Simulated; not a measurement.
# Simulated STM of Ag(531), part 2 of 3

What would an STM show on Ag(531) at several biases?

Plane-wave DFT, PBE, built-in PAW (the session's first sound run).

So far, work function, upper face (eV): step 2 (relaxation) 4.07.

### Step 3. Images and spectra

This step: plane-wave DFT, PBE, built-in PAW; Tersoff-Hamann images.

In the Tersoff-Hamann model the current follows the density of the states between the Fermi level and the bias, at the tip's place. That density is a faint tail, so the mesh is dense, empty bands are added and converged tightly, and narrow windows give the spectrum.

Input file input.yaml:

```yaml
crystal:
  lattice:
    - [5.00920652, 0.0, 0.0]
    - [-0.83486775, 4.93914424, 0.0]
    - [0.0, 0.0, 23.9133618037]
  atoms:
    - { symbol: Ag, position: [0.77142857, 0.62857143, 0.3554498138] }
    - { symbol: Ag, position: [0.02857143, 0.17142857, 0.384359851] }
    - { symbol: Ag, position: [0.28571429, 0.71428571, 0.4132698883] }
    - { symbol: Ag, position: [0.5423190131, 0.2538589051, 0.4407569911] }
    - { symbol: Ag, position: [0.8017989441, 0.7956444735, 0.4715342364] }
    - { symbol: Ag, position: [0.0633972339, 0.3354798963, 0.5019035451] }
    - { symbol: Ag, position: [0.3252529159, 0.8772793993, 0.530821828] }
    - { symbol: Ag, position: [0.5872708196, 0.4234804562, 0.5616873998] }
    - { symbol: Ag, position: [0.8407608615, 0.9595685863, 0.5919977322] }
    - { symbol: Ag, position: [0.0986130593, 0.5022525097, 0.619559785] }
    - { symbol: Ag, position: [0.3558333366, 0.0451472403, 0.6438644851] }
kpoints:
  mp_grid: { grid: [12, 12, 1] }
hamiltonian:
  xc: pbe
scf:
  occupations: { method: fermi_dirac, width: 0.05 }
  convergence: { dr2_threshold: 1.0e-09 }
  n_extra_bands: 23
efield:
  axis: 3
  dipole_correction: true
  ramp_position: 0.97
  ramp_width: 0.06
output:
  band_densities:
    - { e_range: [-0.3, 0] }
    - { e_range: [-1.0, 0] }
    - { e_range: [-2.0, 0] }
    - { e_range: [0, 0.3] }
    - { e_range: [0, 1.0] }
    - { e_range: [0, 2.0] }
    - { e_range: [-2.0, -1.8] }
    - { e_range: [-1.8, -1.6] }
    - { e_range: [-1.6, -1.4] }
    - { e_range: [-1.4, -1.2] }
    - { e_range: [-1.2, -1.0] }
    - { e_range: [-1.0, -0.8] }
    - { e_range: [-0.8, -0.6] }
    - { e_range: [-0.6, -0.4] }
    - { e_range: [-0.4, -0.2] }
    - { e_range: [-0.2, 0.0] }
    - { e_range: [0.0, 0.2] }
    - { e_range: [0.2, 0.4] }
    - { e_range: [0.4, 0.6] }
    - { e_range: [0.6, 0.8] }
    - { e_range: [0.8, 1.0] }
    - { e_range: [1.0, 1.2] }
    - { e_range: [1.2, 1.4] }
    - { e_range: [1.4, 1.6] }
    - { e_range: [1.6, 1.8] }
    - { e_range: [1.8, 2.0] }
  band_residual_tolerance: 0.0001
  dos: { projected: true, e_range: [-5, 4] }
  write_potential: true
  write_density: true
  volumetric_format: npy
```

Started as:

```console
$ dft run input.yaml --threads 4 --pin off --max-ram 6144MiB --backend cpu --events-out ev --progress --plain --runs-dir out
```

Numbers of over 12 decimals in the logs are rounded to 6 here.

Log:

```text
[...]
Crystal: 11 atoms, lattice volume = 591.645 Å³
Basis set: ecut = 420 eV, 11613 PW (Γ)
Bands: 128, of which v1, the nominal top of the filled ones, is band 105 counted from 1 (104 counted from 0)
Symmetry: 1 space group operations
[...]
k-points: 74 of 144 (time reversal used)
[...]
SCF iter   1: F=—  HF=-83493.219112 eV  |F-HF|=—  |Δ(HF+E_count)|=         —  Δρ=9.76e-4  dr2=7.31e-3  ethr=1.77e-3  p=-0.007 e·Å  D=-2.05e-3 V/Å  ΔV_dip=0.05 eV  dr2_dipole=2.10e-5  V_vac-E_F(+/−)=4.03/3.98 eV  ⟨swp⟩=6.8  Hψ=39109  notcnv=0  defer=483
[...]
SCF iter   9: F=-83493.231892 eV  HF=-83493.231892 eV  |F-HF|=6.40e-10  |Δ(HF+E_count)|=   1.91e-9  Δρ=3.09e-7  dr2=4.68e-10  ethr=1.00e-12  p=-0.005 e·Å  D=-1.52e-3 V/Å  ΔV_dip=0.04 eV  dr2_dipole=1.17e-13  V_vac-E_F(+/−)=3.98/3.95 eV  ⟨swp⟩=19.7  Hψ=43570  notcnv=0
SCF 1 converged in 9 iterations: F = -83493.231892 eV  dr2 = 4.68e-10
[...]
SCF converged after 9 iterations
Free energy (F): -83493.231892 eV
[...]
Internal energy: -83493.206047 eV  (E = F + TS)
E sigma→0 (E₀):  -83493.218970 eV
Entropy (-TS):   -0.025846 eV (-2.350 meV/atom)
Fermi energy:    2.818281 eV
Dipole field:    D = -0.001519 V/Å  (p = -0.004966 e·Å, saw-weighted, corrected)
Work function:   Φ+ = 3.9834 eV   Φ− = 3.9471 eV
[...]
--- Band table (eV; the first three rows and the last of 74) ---
  k-point 0: bands = [... 101 lower, 0.8396, 2.8455, 3.2198, 4.2456, 4.3899, 4.4667, 5.0170, 5.5438, ... 19 higher]
  k-point 1: bands = [... 101 lower, 0.8802, 2.6934, 2.9387, 4.0643, 4.2014, 4.5301, 5.0536, 5.5046, ... 19 higher]
  k-point 2: bands = [... 101 lower, 1.0035, 1.8643, 3.0523, 3.3186, 3.9935, 4.7083, 5.1199, 5.3580, ... 19 higher]
  k-point 73: bands = [... 101 lower, 1.0585, 1.3484, 1.4856, 1.4981, 2.0741, 2.8520, 3.4228, 3.6850, ... 19 higher]
--- Band densities, each state counted as filled ---
  window                                       electrons  max residual (eV)  cut levels
  e_range: [-0.3, 0]                            0.777778             1.4e-6           0
  e_range: [-1, 0]                              2.791667             1.5e-6           0
  e_range: [-2, 0]                              5.638889             1.6e-6           0
  e_range: [0, 0.3]                             1.194444             3.9e-5           0
  e_range: [0, 1]                               3.916667             5.0e-5           0
  e_range: [0, 2]                               7.625000             5.0e-5           0
  e_range: [-2, -1.8]                           0.569444             1.5e-6           0
  e_range: [-1.8, -1.6]                         0.736111             1.6e-6           0
  e_range: [-1.6, -1.4]                         0.708333             1.5e-6           0
  e_range: [-1.4, -1.2]                         0.416667             1.5e-6           0
  e_range: [-1.2, -1]                           0.416667             1.4e-6           0
  e_range: [-1, -0.8]                           0.666667             1.5e-6           0
  e_range: [-0.8, -0.6]                         0.569444             1.4e-6           0
  e_range: [-0.6, -0.4]                         0.500000             1.3e-6           0
  e_range: [-0.4, -0.2]                         0.527778             1.5e-6           0
  e_range: [-0.2, 0]                            0.527778             1.3e-6           0
  e_range: [0, 0.2]                             0.888889             3.9e-5           0
  e_range: [0.2, 0.4]                           0.722222             3.7e-5           0
  e_range: [0.4, 0.6]                           0.666667             4.0e-5           0
  e_range: [0.6, 0.8]                           0.902778             5.0e-5           0
  e_range: [0.8, 1]                             0.736111             4.4e-5           0
  e_range: [1, 1.2]                             0.680556             4.8e-5           0
  e_range: [1.2, 1.4]                           0.777778             4.8e-5           0
  e_range: [1.4, 1.6]                           0.708333             3.1e-5           0
  e_range: [1.6, 1.8]                           0.805556             3.3e-5           0
  e_range: [1.8, 2]                             0.736111             2.4e-5           0
```

Run time: 2.1 min. Hardware: 4 threads of Intel Xeon Platinum 8559C (Emerald Rapids), shared host; peak memory 5.5 GiB.

In the SCF lines HF is the Harris–Foulkes energy and dr2 the Hartree energy of the density residual, in eV; the loop may stop once dr2 is under the threshold and the program's other checks hold. Hψ counts applications of the Hamiltonian.

This step gave:

```
energy at zero smearing        : -83493.2190 eV
work function, upper face      : 3.983 eV
work function, lower face      : 3.947 eV
dipole along the normal        : -0.004966 e·Å
decay constant at -0.3 V       : 1.167 Å⁻¹
decay constant at -1 V         : 1.195 Å⁻¹
decay constant at -2 V         : 1.214 Å⁻¹
decay constant at +0.3 V       : 0.9999 Å⁻¹
decay constant at +1 V         : 0.9862 Å⁻¹
decay constant at +2 V         : 0.9699 Å⁻¹
step between the vacuum levels : 0.03632 eV
```

Tip height over the top atom over a1 and a2. Constant current at the density 2.199e-05 e/Å^3, sample bias -0.3 V.

Values in Å, 12 rows by 16 columns, each cell a mean:
```
3.04 3.09 3.14 3.16 3.17 3.16 3.14 3.10 3.04 2.98 2.92 2.87 2.85 2.86 2.90 2.96
3.00 3.05 3.09 3.11 3.11 3.09 3.06 3.01 2.95 2.88 2.83 2.80 2.79 2.82 2.87 2.93
2.96 3.00 3.03 3.03 3.02 2.99 2.94 2.88 2.82 2.76 2.72 2.71 2.73 2.77 2.84 2.90
2.94 2.97 2.98 2.98 2.96 2.91 2.86 2.80 2.73 2.68 2.66 2.67 2.71 2.77 2.83 2.89
2.94 2.96 2.97 2.95 2.92 2.88 2.82 2.76 2.70 2.67 2.66 2.68 2.73 2.79 2.85 2.90
2.96 2.98 2.98 2.97 2.94 2.91 2.86 2.81 2.76 2.73 2.72 2.74 2.78 2.82 2.88 2.92
2.99 3.02 3.03 3.03 3.02 2.99 2.96 2.93 2.89 2.86 2.84 2.83 2.85 2.88 2.92 2.96
3.02 3.05 3.07 3.09 3.09 3.08 3.06 3.03 2.99 2.96 2.93 2.91 2.90 2.92 2.95 2.98
3.05 3.10 3.13 3.15 3.17 3.17 3.15 3.13 3.09 3.05 3.01 2.97 2.95 2.95 2.97 3.01
3.07 3.12 3.16 3.19 3.21 3.21 3.20 3.18 3.14 3.09 3.04 2.99 2.96 2.96 2.98 3.02
3.08 3.13 3.18 3.22 3.23 3.23 3.22 3.19 3.14 3.09 3.04 2.98 2.95 2.94 2.97 3.01
3.07 3.13 3.17 3.21 3.22 3.22 3.20 3.17 3.12 3.06 3.00 2.95 2.92 2.91 2.94 3.00
```
Columns: a1 from 0 to 0.944; rows upwards: a2 from 0 to 0.944.

Tip height over the top atom over a1 and a2. Constant current at the density 2.076e-07 e/Å^3, sample bias -0.3 V.

Ten even steps from '0' (4.80 Å) to '9' (5.15 Å):
```
778888876554333456
677887765443223345
567776654322112345
556665543211011234
455555432100001234
445544321100001123
445544321100001233
455544332110011234
555555433221112334
556665544332223345
667776665443334455
677887776554444556
778888887665555566
788999988766555567
889999998776555567
889999998776555567
789999988765555567
788999987665444556
```
Columns: a1 from 0 to 0.944; rows upwards: a2 from 0 to 0.944.

Tip height over the top atom over a1 and a2. Constant current at the density 8.019e-05 e/Å^3, sample bias -1 V.

Ten even steps from '0' (2.72 Å) to '9' (3.22 Å):
```
567899999876533334
567899998765432234
567888887654322234
567777776543211234
556777655421101124
556666543210001124
455655432100001234
455554432100001234
455554432100011234
455554433211112234
455555544332222334
455566655543333334
456667776655433334
456777887765543334
556788888876544334
567889999876544334
567899999887544334
567899999876543334
```
Columns: a1 from 0 to 0.944; rows upwards: a2 from 0 to 0.944.

Tip height over the top atom over a1 and a2. Constant current at the density 6.757e-07 e/Å^3, sample bias -1 V.

Ten even steps from '_' (4.88 Å) to '@' (5.11 Å):
```
**##%%@@@@@@@@@@%%##**++==------==++
++##%%%%@@@@@@%%%%##**==----::----==
++**##%%%%%%%%####**==--::::::::--==
++**##########**++==--::......::--==
==++****##****++==--::....__....::--
==++++****++++==--::..________..::--
====++++++++==--::..__________..::--
======++====----::..__________..::--
--==========--::::..________....::--
============----::::..........::::--
======++++======----::::::::::::----
====++++++++++++====------::::------
==++++************++++====--------==
++++**############****++====----====
++**####%%%%%%%%%%##****++==========
++**##%%@@@@@@@@%%%%##**++========++
**##%%%%@@@@@@@@@@%%##**++========++
**##%%@@@@@@@@@@@@%%##**++====--==++
```
Columns: a1 from 0 to 0.944; rows upwards: a2 from 0 to 0.944.

Density over a1 and a2. Constant height 5 Å over the top atom, sample bias +1 V.

Ten even steps from '_' (0.68 × 1e-5 e/Å³) to '@' (1.37 × 1e-5 e/Å³):
```
++**##%%@@@@@@%%##**++==--::::::----
==++**##%%%%%%##**++==--::::..::::--
==++****######**++==--::........::--
--==++********++==--::....____....::
::--==++++++++==----::..________..::
::--============--::..____________..
::::--========--::::..____________..
..::----====----::::..____________..
::::----======----::....__________..
::----==========----::....______....
::--====++++++++==----::............
--====++********++==--::::........::
--==++**########**++==--::::::::::--
==++**##%%%%%%%%##**++==--::::::::--
==++##%%%%@@@@%%%%##++==----::::----
++**##%%@@@@@@@@%%##**++==--------==
++**##%%@@@@@@@@%%##**==----::----==
++**##%%@@@@@@@@%%##++==----::::--==
```
Columns: a1 from 0 to 0.944; rows upwards: a2 from 0 to 0.944.

Local density of states 4 A over the top atom against energy, zero at the Fermi level; values in e/(Å³ eV):

```csv
energy (eV),mean over the cell,over Ag (atom 11)
-1.90,1.1e-5,1.7e-5
-1.70,1.0e-5,1.7e-5
-1.50,9.3e-6,1.7e-5
-1.30,5.7e-6,1.1e-5
-1.10,3.2e-6,5.9e-6
-0.90,8.1e-6,1.0e-5
-0.70,6.9e-6,1.0e-5
-0.50,7.2e-6,9.9e-6
-0.30,8.9e-6,1.5e-5
-0.10,6.8e-6,1.0e-5
0.10,4.7e-5,7.0e-5
0.30,8.5e-5,1.3e-4
0.50,7.0e-5,1.1e-4
0.70,9.1e-5,1.6e-4
0.90,6.9e-5,1.3e-4
1.10,5.4e-5,7.5e-5
1.30,8.5e-5,1.2e-4
1.50,5.5e-5,7.4e-5
1.70,5.6e-5,8.4e-5
1.90,9.3e-5,1.5e-4
```

States from -2 to 0 eV. The planar mean of the window's density by height over the top atom:

```csv
height over the top atom (Å),planar mean of the window's density (e/Å³)
1.50,0.00464
1.75,0.00279
2.00,0.00163
2.25,9.4e-4
2.50,5.4e-4
2.75,3.0e-4
3.00,1.7e-4
3.25,9.4e-5
3.50,5.2e-5
3.75,2.8e-5
4.00,1.5e-5
4.25,8.4e-6
4.50,4.5e-6
4.75,2.5e-6
5.00,1.3e-6
5.25,7.1e-7
5.50,3.8e-7
5.75,2.1e-7
6.00,1.1e-7
6.25,6.0e-8
6.50,3.3e-8
6.75,1.8e-8
7.00,9.8e-9
```

Projected DOS per atom over height of the atomic layer and energy from the Fermi level. Layers: Ag Ag Ag Ag Ag Ag Ag Ag Ag Ag Ag from below.

Ten even steps from '0' (0.04 states/eV) to '9' (5.15 states/eV), each cell a mean:
```
00000000000
00000000000
00000000000
00000000000
00000000000
00000000000
00000000000
00000000000
00000000000
00000000000
00000000000
00000000000
00000000000
00000000000
00000000000
00000000000
11211112221
89776767788
97655555788
96644554678
87666666678
56665556666
```
Columns: height of the atomic layer (Å) from 8.5 to 15.4 (not evenly spaced); rows upwards: energy from the Fermi level (eV) from -4.97 to 3.92.

Band density in the cb plane at fractional x = 0.063, with atoms of Ag within 0.2 Å of it.

Values in units of 1e-2 Å⁻³, 7 rows by 16 columns, each cell a mean:
```
0.0 0.0 0.0 0.2 0.4 0.3 0.3 0.4 0.3 0.3 0.4 0.3 0.1 0.0 0.0 0.0
0.0 0.0 0.0 0.2 0.3 0.3 0.3 0.4 0.4 0.3 0.4 0.3 0.1 0.0 0.0 0.0
0.0 0.0 0.0 0.2 0.3 0.3 0.3 0.4 0.3 0.2 0.5 0.3 0.1 0.0 0.0 0.0
0.0 0.0 0.0 0.2 0.4 0.3 0.3 0.6 0.3 0.2 1.3 0.4 0.1 0.0 0.0 0.0
0.0 0.0 0.0 0.2 0.5 0.3 0.2 1.6 0.6 0.2 0.5 0.3 0.1 0.0 0.0 0.0
0.0 0.0 0.0 0.3 0.9 0.7 0.2 0.6 0.3 0.3 0.4 0.3 0.1 0.0 0.0 0.0
0.0 0.0 0.0 0.2 0.5 0.4 0.3 0.4 0.3 0.3 0.4 0.3 0.1 0.0 0.0 0.0
```
Columns run along c (16.0 Å, from fractional 0.18 to 0.85 of the cell), rows up along b (5.0 Å). Atoms in or near the plane, at fractional coordinates: Ag at (0.38, 0.17), Ag at (0.50, 0.34), Ag at (0.62, 0.50).

Band density in the cb plane at fractional x = 0.063, with atoms of Ag within 0.2 Å of it.

Values in units of 1e-2 Å⁻³, 7 rows by 16 columns, each cell a mean:
```
0.0 0.0 0.1 0.7 1.3 1.1 0.9 1.3 1.1 0.9 1.2 1.0 0.3 0.0 0.0 0.0
0.0 0.0 0.2 0.7 1.2 1.0 1.0 1.3 1.1 0.9 1.3 1.1 0.3 0.0 0.0 0.0
0.0 0.0 0.2 0.7 1.1 1.0 0.9 1.2 1.0 0.9 2.1 1.4 0.4 0.0 0.0 0.0
0.0 0.0 0.1 0.6 1.2 1.0 0.8 1.8 1.2 0.8 4.9 1.7 0.4 0.0 0.0 0.0
0.0 0.0 0.1 0.8 1.5 1.2 1.0 5.8 2.2 0.8 1.5 1.3 0.3 0.0 0.0 0.0
0.0 0.0 0.1 1.0 3.6 2.6 0.9 2.1 1.1 0.8 1.2 1.0 0.3 0.0 0.0 0.0
0.0 0.0 0.1 0.9 1.9 1.5 0.8 1.2 1.0 0.9 1.2 1.0 0.3 0.0 0.0 0.0
```
Columns run along c (16.0 Å, from fractional 0.18 to 0.85 of the cell), rows up along b (5.0 Å). Atoms in or near the plane, at fractional coordinates: Ag at (0.38, 0.17), Ag at (0.50, 0.34), Ag at (0.62, 0.50).

Band density in the cb plane at fractional x = 0.063, with atoms of Ag within 0.2 Å of it.

Values in Å⁻³, 7 rows by 16 columns, each cell a mean:
```
0.00 0.00 0.00 0.01 0.02 0.02 0.02 0.02 0.02 0.02 0.02 0.02 0.01 0.00 0.00 0.00
0.00 0.00 0.00 0.01 0.02 0.02 0.02 0.02 0.02 0.02 0.02 0.02 0.01 0.00 0.00 0.00
0.00 0.00 0.00 0.02 0.02 0.02 0.02 0.02 0.02 0.02 0.05 0.03 0.01 0.00 0.00 0.00
0.00 0.00 0.00 0.01 0.02 0.02 0.02 0.04 0.02 0.02 0.11 0.04 0.01 0.00 0.00 0.00
0.00 0.00 0.00 0.02 0.03 0.02 0.02 0.15 0.07 0.02 0.03 0.02 0.01 0.00 0.00 0.00
0.00 0.00 0.00 0.02 0.08 0.06 0.02 0.05 0.03 0.02 0.02 0.02 0.01 0.00 0.00 0.00
0.00 0.00 0.00 0.02 0.04 0.03 0.02 0.02 0.02 0.02 0.02 0.02 0.01 0.00 0.00 0.00
```
Columns run along c (16.0 Å, from fractional 0.18 to 0.85 of the cell), rows up along b (5.0 Å). Atoms in or near the plane, at fractional coordinates: Ag at (0.38, 0.17), Ag at (0.50, 0.34), Ag at (0.62, 0.50).

By hand: a state at energy E under a flat barrier decays with κ = 0.512 √(barrier in eV) Å⁻¹. For the window at +0.3 V the mean barrier is 3.98 − (+0.15) = 3.83 eV, so κ = 1.00 Å⁻¹ for states at the zone centre; the fit gives 1.00 Å⁻¹. The two agree.

Over the biases and setpoints the corrugation runs from 0.23 to 0.86 Å.

### Step 4. Varying the input

A run with a changed input: it repeats the earlier run that gave the images with kpoints.mp_grid.grid from [12, 12, 1] to [3, 3, 1]; its output block differs too.

input.yaml, the sections that differ from step 3:

```yaml
kpoints:
  mp_grid: { grid: [3, 3, 1] }
output:
  band_densities: [{ e_range: [-1.0, 0] }, { e_range: [0, 1.0] }]
  write_potential: true
  write_density: true
  volumetric_format: npy
# crystal, hamiltonian, scf, efield: as in step 3
```

Log:

```text
[...]
Crystal: 11 atoms, lattice volume = 591.645 Å³
Basis set: ecut = 420 eV, 11613 PW (Γ)
Bands: 128, of which v1, the nominal top of the filled ones, is band 105 counted from 1 (104 counted from 0)
Symmetry: 1 space group operations
[...]
k-points: 5 of 9 (time reversal used)
[...]
SCF iter   1: F=—  HF=-83493.518582 eV  |F-HF|=—  |Δ(HF+E_count)|=         —  Δρ=1.32e-3  dr2=1.42e-2  ethr=1.77e-3  p=-0.007 e·Å  D=-2.05e-3 V/Å  ΔV_dip=0.05 eV  dr2_dipole=6.80e-9  V_vac-E_F(+/−)=4.05/4.00 eV  ⟨swp⟩=6.8  Hψ=2650  notcnv=0  defer=32
[...]
SCF iter  10: F=-83493.529633 eV  HF=-83493.529633 eV  |F-HF|=2.18e-10  |Δ(HF+E_count)|=  3.49e-10  Δρ=1.47e-7  dr2=1.27e-10  ethr=1.00e-12  p=-0.005 e·Å  D=-1.67e-3 V/Å  ΔV_dip=0.04 eV  dr2_dipole=5.81e-13  V_vac-E_F(+/−)=4.04/4.00 eV  ⟨swp⟩=15.8  Hψ=2593  notcnv=0
SCF 1 converged in 10 iterations: F = -83493.529633 eV  dr2 = 1.27e-10
[...]
SCF converged after 10 iterations
Free energy (F): -83493.529633 eV
[...]
Internal energy: -83493.509620 eV  (E = F + TS)
E sigma→0 (E₀):  -83493.519626 eV
Entropy (-TS):   -0.020013 eV (-1.819 meV/atom)
Fermi energy:    2.776385 eV
Dipole field:    D = -0.001671 V/Å  (p = -0.005463 e·Å, saw-weighted, corrected)
Work function:   Φ+ = 4.0395 eV   Φ− = 3.9996 eV
[...]
--- Band table (eV; the first three rows and the last of 5) ---
  k-point 0: bands = [... 101 lower, 0.8264, 2.8319, 3.1927, 4.2213, 4.3632, 4.4422, 5.0088, 5.5309, ... 19 higher]
  k-point 1: bands = [... 101 lower, 0.3015, 1.4009, 1.7556, 3.4253, 3.6613, 3.9233, 5.0920, 5.3103, ... 19 higher]
  k-point 2: bands = [... 101 lower, 0.5642, 1.2745, 1.9996, 3.4543, 3.7720, 4.1088, 4.9384, 5.2663, ... 19 higher]
  k-point 4: bands = [... 101 lower, 1.3378, 1.7183, 1.8098, 2.4459, 2.8590, 3.0856, 3.7635, 4.0565, ... 19 higher]
--- Band densities, each state counted as filled ---
  window                                       electrons  max residual (eV)  cut levels
  e_range: [-1, 0]                              2.222222             2.2e-6           0
  e_range: [0, 1]                               4.000000             1.3e-4           0
```

Elapsed: 9.6 s, on 4 threads; peak memory 1.7 GiB.

```
                                  quantity   this run  earlier run  difference
            work function, upper face (eV)      4.040        3.983       0.056
            work function, lower face (eV)      4.000        3.947       0.053
             dipole along the normal (e·Å)  -0.005463    -0.004966     -5.0e-4
              decay constant at -1 V (Å⁻¹)      1.201        1.195      0.0058
corrugation at -1 V, setpoint from 3 Å (Å)     0.2249       0.4938       -0.27
              decay constant at +1 V (Å⁻¹)     0.9989       0.9862       0.013
corrugation at +1 V, setpoint from 3 Å (Å)      1.063       0.8584        0.20
```

What moves beyond 0.01 in its unit (for the dipole 0.5 % and 5e-5 e·Å, for corrugations under 0.1 Å a tenth of their size): corrugation at -1 V, setpoint from 3 Å (-0.269 Å), corrugation at +1 V, setpoint from 3 Å (+0.205 Å), dipole along the normal (-0.000497 e·Å), work function, upper face (+0.0561 eV) and work function, lower face (+0.0525 eV), among others.

The change shows in the results, which are not taken further.

(Part 2 of 3 ends here.)

[Logs are printed without paths, hosts, clocks, repeated set-up lines and the standing remarks that a program may print on its own settings, such as how far it seeks lower states.]

[Hosts, paths, dates, database ids (printed as entryN), source tags and the programs' standing remarks are cut or masked in the printed files.]
